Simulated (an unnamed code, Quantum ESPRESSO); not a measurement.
# Gate doping of W2CO2 MXene, 1 layer, part 4 of 8

How rigid are the bands of W2CO2 MXene, 1 layer under field-effect doping?

Quantum ESPRESSO 7.5; plane-wave DFT, PBE, GBRV ultrasoft pseudopotentials; geometry by the unnamed code with PAW datasets.

So far. Step 3 (Ground state: neutral sheet, no gate): The run needed 19 iterations to bring the estimated error under 1e-07 Ry. Step 6 (Band structure: neutral sheet, no gate): By band count these two levels touch or overlap: there is no gap, and they are no band edges.

## 7. Ground state: charge -0.0169 e against a gate

gate = .true. adds a charged plate at zgate that balances tot_charge; a barrier (block_1 to block_2, block_height) keeps the electrons off it, and dipfield leaves the far side free of field. Negative tot_charge adds electrons. The total energies that the log prints beside a gate are not used here.

The input, g1.in:

```
&control
  prefix = 'g1'
  outdir = './out'
  pseudo_dir = './pseudo'
  calculation = 'scf'
  tprnfor = .true.
  tefield = .true.
  dipfield = .true.
  gate = .true.
/
&system
  ibrav = 0
  nat = 5
  ntyp = 3
  ecutwfc = 40
  ecutrho = 200
  occupations = 'smearing'
  smearing = 'fd'
  degauss = 0.004
  edir = 3
  emaxpos = 0.205356
  eopreg = 0.01
  eamp = 0.0
  zgate = 0.217356
  block = .true.
  block_1 = 0.142405
  block_2 = 0.292306
  block_height = 2.0
  tot_charge = -0.0169
  nbnd = 28
/
&electrons
  conv_thr = 1e-07
  mixing_beta = 0.4
  electron_maxstep = 120
  mixing_mode = 'local-TF'
  startingpot = 'file'
/
ATOMIC_SPECIES
  O   15.9990  o_pbe_v1.2.uspp.F.UPF
  W   183.8400  w_pbe_v1.2.uspp.F.UPF
  C   12.0110  c_pbe_v1.2.uspp.F.UPF
CELL_PARAMETERS angstrom
  3.11243113702313 0.00000000000000 -0.00000000000000
  -1.55621556851156 2.69544443219171 -0.00000000000000
  -0.00000000000000 -0.00000000000000 26.68439158190000
ATOMIC_POSITIONS crystal
  O   0.333333333333 0.666666666667 0.416100378644
  W   0.666666666667 0.333333333333 0.458617459418
  C   -0.000000000000 -0.000000000000 0.499999998077
  W   0.333333333333 0.666666666667 0.541382544234
  O   0.666666666667 0.333333333333 0.583899619627
K_POINTS automatic
  12 12 1 0 0 0
```

The run is started by

```
$ cp -r out/g0.save out/g1.save
$ OMP_NUM_THREADS=1 mpirun -n 4 pw.x -nk 4 -in g1.in > g1.out
```

Output:

```text
[banner, memory and clock lines left out]
Program PWSCF v.7.5 starts
[citation notice left out]

[...]
Message from routine setup:
[...]
bravais-lattice index     =            0
     lattice parameter (alat)  =       5.8816  a.u.
     unit-cell volume          =    1510.7202 (a.u.)^3
     number of atoms/cell      =            5
     number of atomic types    =            3
     number of electrons       =        44.02
     number of Kohn-Sham states=           28
     kinetic-energy cutoff     =      40.0000  Ry
     charge density cutoff     =     200.0000  Ry
     scf convergence threshold =      1.0E-07
     mixing beta               =       0.4000
     number of iterations used =            8  local-TF  mixing
     Exchange-correlation= SLA  PW   PBE  PBE
                           (   1   4   3   4   0   0   0)

[...]
PseudoPot. # 1 for O  read from file:
     ./pseudo/o_pbe_v1.2.uspp.F.UPF
     Pseudo is Ultrasoft + core correction, Zval =  6.0
     Generated by new atomic code, or converted to UPF format
     Using radial grid of  737 points,  5 beta functions with:
                l(1) =   0
                l(2) =   0
                l(3) =   1
                l(4) =   1
                l(5) =   2
     Q(r) pseudized with  8 coefficients,  rinner =    0.900   0.900   0.900
                                                       0.900   0.900

     PseudoPot. # 2 for W  read from file:
     ./pseudo/w_pbe_v1.2.uspp.F.UPF
     Pseudo is Ultrasoft + core correction, Zval = 14.0
     Generated by new atomic code, or converted to UPF format
     Using radial grid of  923 points,  8 beta functions with:
                l(1) =   0
                l(2) =   0
                l(3) =   0
                l(4) =   1
                l(5) =   1
                l(6) =   2
                l(7) =   2
                l(8) =   3
     Q(r) pseudized with  6 coefficients,  rinner =    1.350   1.350   1.350
                                                       1.350   1.350   1.350
                                                       1.350

     PseudoPot. # 3 for C  read from file:
     ./pseudo/c_pbe_v1.2.uspp.F.UPF
     Pseudo is Ultrasoft + core correction, Zval =  4.0
     Generated by new atomic code, or converted to UPF format
     Using radial grid of  721 points,  4 beta functions with:
                l(1) =   0
                l(2) =   0
                l(3) =   1
                l(4) =   1
     Q(r) pseudized with  8 coefficients,  rinner =    1.100   1.100   1.100

     atomic species   valence    mass     pseudopotential
     O                 6.00    15.99900     O ( 1.00)
     W                14.00   183.84000     W ( 1.00)
     C                 4.00    12.01100     C ( 1.00)

      6 Sym. Ops. (no inversion) found

                                    s                        frac. trans.

      isym =  1     identity

 cryst.   s( 1) = (     1          0          0      )
                  (     0          1          0      )
                  (     0          0          1      )

 cart.    s( 1) = (  1.0000000 -0.0000000  0.0000000 )
                  (  0.0000000  1.0000000  0.0000000 )
                  (  0.0000000  0.0000000  1.0000000 )

      isym =  2     120 deg rotation - cryst. axis [0,0,1]

 cryst.   s( 2) = (     0          1          0      )
                  (    -1         -1          0      )
                  (     0          0          1      )

 cart.    s( 2) = ( -0.5000000 -0.8660254  0.0000000 )
                  (  0.8660254 -0.5000000  0.0000000 )
                  (  0.0000000  0.0000000  1.0000000 )

      isym =  3     120 deg rotation - cryst. axis [0,0,-1]

 cryst.   s( 3) = (    -1         -1          0      )
                  (     1          0          0      )
                  (     0          0          1      )

 cart.    s( 3) = ( -0.5000000  0.8660254  0.0000000 )
                  ( -0.8660254 -0.5000000  0.0000000 )
                  (  0.0000000  0.0000000  1.0000000 )

      isym =  4     inv. 180 deg rotation - cart. axis [1,0,0]

 cryst.   s( 4) = (    -1          0          0      )
                  (     1          1          0      )
                  (     0          0          1      )

 cart.    s( 4) = ( -1.0000000  0.0000000  0.0000000 )
                  (  0.0000000  1.0000000  0.0000000 )
                  (  0.0000000  0.0000000  1.0000000 )

      isym =  5     inv. 180 deg rotation - cryst. axis [0,1,0]

 cryst.   s( 5) = (     1          1          0      )
                  (     0         -1          0      )
                  (     0          0          1      )

 cart.    s( 5) = (  0.5000000  0.8660254  0.0000000 )
                  (  0.8660254 -0.5000000  0.0000000 )
                  (  0.0000000  0.0000000  1.0000000 )

      isym =  6     inv. 180 deg rotation - cryst. axis [1,1,0]

 cryst.   s( 6) = (     0         -1          0      )
                  (    -1          0          0      )
                  (     0          0          1      )

 cart.    s( 6) = (  0.5000000 -0.8660254  0.0000000 )
                  ( -0.8660254 -0.5000000  0.0000000 )
                  (  0.0000000  0.0000000  1.0000000 )

[...]
number of k points=    19  Fermi-Dirac smearing, width (Ry)=  0.0040
[...]
Dense  grid:    72089 G-vectors     FFT dimensions: (  27,  27, 240)

     Smooth grid:    51713 G-vectors     FFT dimensions: (  24,  24, 216)

[...]
total energy              =    -397.00906689 Ry
     estimated scf accuracy    <       0.00000154 Ry

     iteration # 12     ecut=    40.00 Ry     beta= 0.40
[...]
[...]
------------------
[...]
negative rho (up, down):  1.366E-01 0.000E+00

[...]
Dipole               -0.1538 Ry au,         -0.3910 Debye
[...]
total energy              =    -397.00906650 Ry
     estimated scf accuracy    <       0.00000175 Ry

     iteration # 13     ecut=    40.00 Ry     beta= 0.40
[...]
[...]
------------------
[...]
negative rho (up, down):  1.366E-01 0.000E+00

[...]
Dipole               -0.1541 Ry au,         -0.3918 Debye
[...]
total energy              =    -397.00906655 Ry
     estimated scf accuracy    <       0.00000063 Ry

     iteration # 14     ecut=    40.00 Ry     beta= 0.40
[...]
[...]
------------------
[...]
negative rho (up, down):  1.366E-01 0.000E+00

[...]
Dipole               -0.1538 Ry au,         -0.3910 Debye
[...]
End of self-consistent calculation

          k = 0.0000 0.0000 0.0000 (  6383 PWs)   bands (ev):

   -75.8650 -75.8072 -40.4163 -39.9304 -39.9304 -39.8379 -39.8282 -39.8282
   -19.8764 -19.6150 -13.9463  -8.8909  -7.6087  -7.6087  -5.6623  -5.6623
    -5.2018  -3.0444  -2.9429  -2.9429  -2.6746  -2.6746  -0.8901   0.5977
     0.5977   1.3304   1.9998   1.9998

     occupation numbers
     1.0000   1.0000   1.0000   1.0000   1.0000   1.0000   1.0000   1.0000
     1.0000   1.0000   1.0000   1.0000   1.0000   1.0000   1.0000   1.0000
     1.0000   1.0000   1.0000   1.0000   1.0000   1.0000   1.0000   0.0000
     0.0000   0.0000   0.0000   0.0000

          k = 0.0000 0.0962 0.0000 (  6377 PWs)   bands (ev):

   -75.8626 -75.8065 -40.4066 -39.9806 -39.9418 -39.8558 -39.8308 -39.8221
   -19.8146 -19.5822 -13.9561  -8.7668  -7.6123  -7.5130  -5.8898  -5.6147
    -5.0549  -3.8442  -3.5857  -2.9223  -2.2893  -2.0207  -0.7961   0.6972
     0.7094   1.4754   1.8943   2.0421

     occupation numbers
     1.0000   1.0000   1.0000   1.0000   1.0000   1.0000   1.0000   1.0000
     1.0000   1.0000   1.0000   1.0000   1.0000   1.0000   1.0000   1.0000
     1.0000   1.0000   1.0000   1.0000   1.0000   1.0000   1.0000   0.0000
     0.0000   0.0000   0.0000   0.0000

[...]
the Fermi energy is    -0.0585 ev

!    total energy              =    -397.00906658 Ry
     estimated scf accuracy    <       0.00000007 Ry
     smearing contrib. (-TS)   =      -0.00100474 Ry
     internal energy E=F+TS    =    -397.00806185 Ry

     The total energy is F=E-TS. E is the sum of the following terms:
     one-electron contribution =   -4426.75681952 Ry
     hartree contribution      =    2211.65905031 Ry
     xc contribution           =    -100.72900506 Ry
     ewald contribution        =    1921.95915603 Ry
     electric field correction =       0.00019682 Ry
     gate field correction     =      -3.14064043 Ry

     convergence has been achieved in  14 iterations

     negative rho (up, down):  1.366E-01 0.000E+00

     Forces acting on atoms (cartesian axes, Ry/au):

     atom    1 type  1   force =     0.00000000    0.00000000   -0.00741310
     atom    2 type  2   force =     0.00000000    0.00000000    0.00507485
     atom    3 type  3   force =     0.00000000    0.00000000   -0.00040564
     atom    4 type  2   force =     0.00000000    0.00000000   -0.00038508
     atom    5 type  1   force =     0.00000000    0.00000000    0.00312896
     The non-local contrib.  to forces
     atom    1 type  1   force =     0.00000000    0.00000000    1.14303637
     atom    2 type  2   force =     0.00000000    0.00000000    0.01294668
     atom    3 type  3   force =     0.00000000   -0.00000000   -0.00161437
     atom    4 type  2   force =     0.00000000    0.00000000   -0.01744850
     atom    5 type  1   force =     0.00000000    0.00000000   -1.16971025
     The ionic contribution  to forces
     atom    1 type  1   force =     0.00000000   -0.00000000  -70.99457082
     atom    2 type  2   force =    -0.00000000    0.00000000  -84.77872124
     atom    3 type  3   force =    -0.00000000   -0.00000000   -0.00000129
     atom    4 type  2   force =     0.00000000   -0.00000000   84.77872348
     atom    5 type  1   force =    -0.00000000    0.00000000   70.99456988
     The local contribution  to forces
     atom    1 type  1   force =     0.00000000   -0.00000000   69.80892111
     atom    2 type  2   force =    -0.00000000    0.00000000   84.69156936
     atom    3 type  3   force =    -0.00000000    0.00000000   -0.02169372
     atom    4 type  2   force =     0.00000000   -0.00000000  -84.84197626
     atom    5 type  1   force =    -0.00000000    0.00000000  -69.85528094
     The core correction contribution to forces
     atom    1 type  1   force =     0.00000000   -0.00000000   -0.00637956
     atom    2 type  2   force =     0.00000000   -0.00000000   -0.00920567
     atom    3 type  3   force =     0.00000000    0.00000000    0.00001399
     atom    4 type  2   force =    -0.00000000    0.00000000    0.00877485
     atom    5 type  1   force =    -0.00000000    0.00000000    0.00655412
     The Hubbard contrib.    to forces
     atom    1 type  1   force =     0.00000000    0.00000000    0.00000000
     atom    2 type  2   force =     0.00000000    0.00000000    0.00000000
     atom    3 type  3   force =     0.00000000    0.00000000    0.00000000
     atom    4 type  2   force =     0.00000000    0.00000000    0.00000000
     atom    5 type  1   force =     0.00000000    0.00000000    0.00000000
     The SCF correction term to forces
     atom    1 type  1   force =     0.00000000   -0.00000000    0.00054166
     atom    2 type  2   force =    -0.00000001   -0.00000000    0.00124592
     atom    3 type  3   force =     0.00000001    0.00000001    0.00026972
     atom    4 type  2   force =     0.00000001    0.00000001    0.00072914
     atom    5 type  1   force =    -0.00000000   -0.00000000    0.00023181

     Gate contribution to forces:
     atom    1 type  1   force =     0.00000000    0.00000000    0.02562625
     atom    2 type  2   force =     0.00000000    0.00000000    0.05135561
     atom    3 type  3   force =     0.00000000    0.00000000    0.01232623
     atom    4 type  2   force =     0.00000000    0.00000000    0.03492801
     atom    5 type  1   force =     0.00000000    0.00000000    0.01135244

     Total force =     0.009529     Total SCF correction =     0.001582
     SCF correction compared to forces is large: reduce conv_thr to get better values

[...]
```

Numbers from this step:

| Item | Value |
| --- | --- |
| Fermi energy | -0.0585 eV |

The run needed 14 iterations to bring the estimated error under 1e-07 Ry.

## 8. Density by pp.x

The input, g1.rho.in:

```
&inputpp
  prefix = 'g1'
  outdir = './out'
  filplot = 'g1.rho.dat'
  plot_num = 0
/
```

The run is started by

```
$ OMP_NUM_THREADS=1 mpirun -n 4 pp.x -in g1.rho.in > g1.rho.out
```

Numbers from this step:

```
electrons by integration : 44.02 e
```

The density integrates to 44.017 electrons, as the 44.02 of the input ask.

## 9. Potential by pp.x

The potential should show the barrier, the kink at the plate, the step of the dipole correction and a flat far side.

The input, g1.pot.in:

```
&inputpp
  prefix = 'g1'
  outdir = './out'
  filplot = 'g1.pot.dat'
  plot_num = 11
/
```

The run is started by

```
$ OMP_NUM_THREADS=1 mpirun -n 4 pp.x -in g1.pot.in > g1.pot.out
```

Output:

```text
[banner, memory and clock lines left out]
Program POST-PROC v.7.5 starts
[citation notice left out]

[...]
./out/g1.save/

[...]
negative rho (up, down):  1.366E-01 0.000E+00

     Adding external electric field

     Computed dipole along edir(3) :
        Dipole               -0.1538 Ry au,         -0.3910 Debye
        Dipole field         -0.0013 Ry au,

        Potential amp.        0.1278 Ry
        Total length         49.9219 bohr

     Calling punch_plot, plot_num =  11

     Adding external electric field

     Computed dipole along edir(3) :
        Dipole               -0.1538 Ry au,         -0.3910 Debye
        Dipole field         -0.0013 Ry au,

        Potential amp.        0.1278 Ry
        Total length         49.9219 bohr

     Writing data to file  g1.pot.dat
     Message from routine chdens:
     namelist plot not found or invalid, exiting
```

Electrostatic potential energy of an electron, with the sawtooth; zero at the Fermi level. Table of potential energy, planar mean by z:

```
z (Å)  potential energy, planar mean (eV)
    0                                5.82
    1                                5.82
    2                                5.82
    3                                5.82
    4                                26.2
    5                                33.0
    6                                31.3
    7                                31.7
    8                                4.87
    9                                5.22
   10                                5.13
   11                               -7.55
   12                               -13.7
   13                               -12.3
   14                               -12.9
   15                               -10.9
   16                              -0.163
   17                                5.68
   18                                5.81
   19                                5.82
   20                                5.82
   21                                5.82
   22                                5.82
   23                                5.82
   24                                5.82
   25                                5.82
   26                                5.82
```

(Part 4 of 8 ends here.)

[Logs are printed without paths, hosts, clocks, repeated set-up lines and the standing remarks that a program may print on its own settings, such as how far it seeks lower states.]

[Hosts, paths, dates, database ids (printed as entryN), source tags and the programs' standing remarks are cut or masked in the printed files.]

[Maps of the electrostatic potential energy from the unnamed code leave out the sawtooth potential of an applied field or a dipole correction, so their vacuum need not be flat; planar profiles and work functions include it.]
